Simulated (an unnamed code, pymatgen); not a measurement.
**Indexing a powder pattern**

Radiation: neutrons of λ = 1.622 Å. One phase. It contains Os, Ba and Sb.

Calculated pattern (pymatgen): kinematic powder neutron diffraction, constant wavelength, bound coherent scattering lengths of natural elements, Lorentz factor 1/(sin² θ cos θ), nuclear scattering alone, no thermal factor. Listed are lines of intensity 1 or more between 10° and 80°.

2θ in degrees (relative intensity): 14.868 (75), 22.311 (1.3), 29.886 (2.9), 29.995 (15), 30.888 (47), 33.536 (100), 42.774 (80), 42.854 (78), 43.594 (5.7), 45.528 (36), 45.680 (2.1), 53.122 (21), 53.686 (35), 55.550 (83), 58.443 (2.5), 62.091 (43), 62.336 (17), 62.724 (6.3), 64.241 (21), 64.361 (4.8), 70.422 (1.4), 70.479 (14), 70.652 (4.9), 70.959 (12), 72.446 (57), 75.085 (3.5), 75.197 (3.1), 78.395 (62), 78.561 (49), 78.912 (2.4)

Q: What are the crystal system, the lattice parameters and the possible space groups?

The lines index on tetragonal axes, where 1/d² = (h² + k²)/a² + l²/c². Least squares over the listed lines gives 1/a² = 0.050546 and 1/c² = 0.006363 Å⁻².

| 2θ (°) | 1/d² obs | hkl | 1/d² calc |
| --- | --- | --- | --- |
| 14.868 | 0.02545 | 002 | 0.02545 |
| 22.311 | 0.05691 | 101 | 0.05691 |
| 29.886 | 0.10109 | 110 | 0.10109 |
| 29.995 | 0.10181 | 004 | 0.10181 |
| 30.888 | 0.10782 | 103 | 0.10782 |
| 33.536 | 0.12654 | 112 | 0.12655 |
| 42.774 | 0.20218 | 200 | 0.20219 |
| 42.854 | 0.20291 | 114 | 0.20291 |
| 43.594 | 0.20963 | 105 | 0.20963 |
| 45.528 | 0.22763 | 202 | 0.22764 |
| 45.680 | 0.22908 | 006 | 0.22908 |
| 53.122 | 0.30399 | 204 | 0.30400 |
| 53.686 | 0.31000 | 213 | 0.31000 |
| 55.550 | 0.33017 | 116 | 0.33017 |
| 58.443 | 0.36235 | 107 | 0.36235 |
| 62.091 | 0.40437 | 220 | 0.40437 |
| 62.336 | 0.40725 | 008 | 0.40725 |
| 62.724 | 0.41182 | 215 | 0.41181 |

(The table shows the first 18 lines; the rest index alike.) Cell: a = 4.4479 Å, c = 12.5360 Å; volume 248.0 Å³.

All indices obey h+k+l=2n, so the lattice is body-centred (I). The space group sets no further condition on zones or rows. Absences alone leave I4, I-4, I4/m, I422, I4mm, I-4m2, I-42m and I4/mmm; intensities must choose among them.

The lines alone don't give the cell's content. In the model, 2 formula units of BaSb2Os2 fill the cell, 24.8 Å³ a site, density 10.19 g/cm³.

Structure used (BaSb2Os2, I4/mmm (no. 139)):

```csv
site,atom,x,y,z
4d,Os,0,1/2,1/4
2a,Ba,0,0,0
4e,Sb,0,0,0.3563
```

A made-up structure: cell and coordinates come from a r2SCAN relaxation of a made-up starting structure.

Run times and hardware (BaSb2Os2), all on 4 threads of Arm Neoverse V2, shared host:

| program | run | level | atoms | k-mesh | cutoff | wall time |
| --- | --- | --- | --- | --- | --- | --- |
| pymatgen | neutron powder pattern | – | – | – | – | 1.1 s |
| unnamed code | cell relaxation | r2SCAN | 5 | 8×8×8 | 500 eV | 55 s |

[Logs are printed without paths, hosts, clocks, repeated set-up lines and the standing remarks that a program may print on its own settings, such as how far it seeks lower states.]

[A formula made up here can match a known compound.]
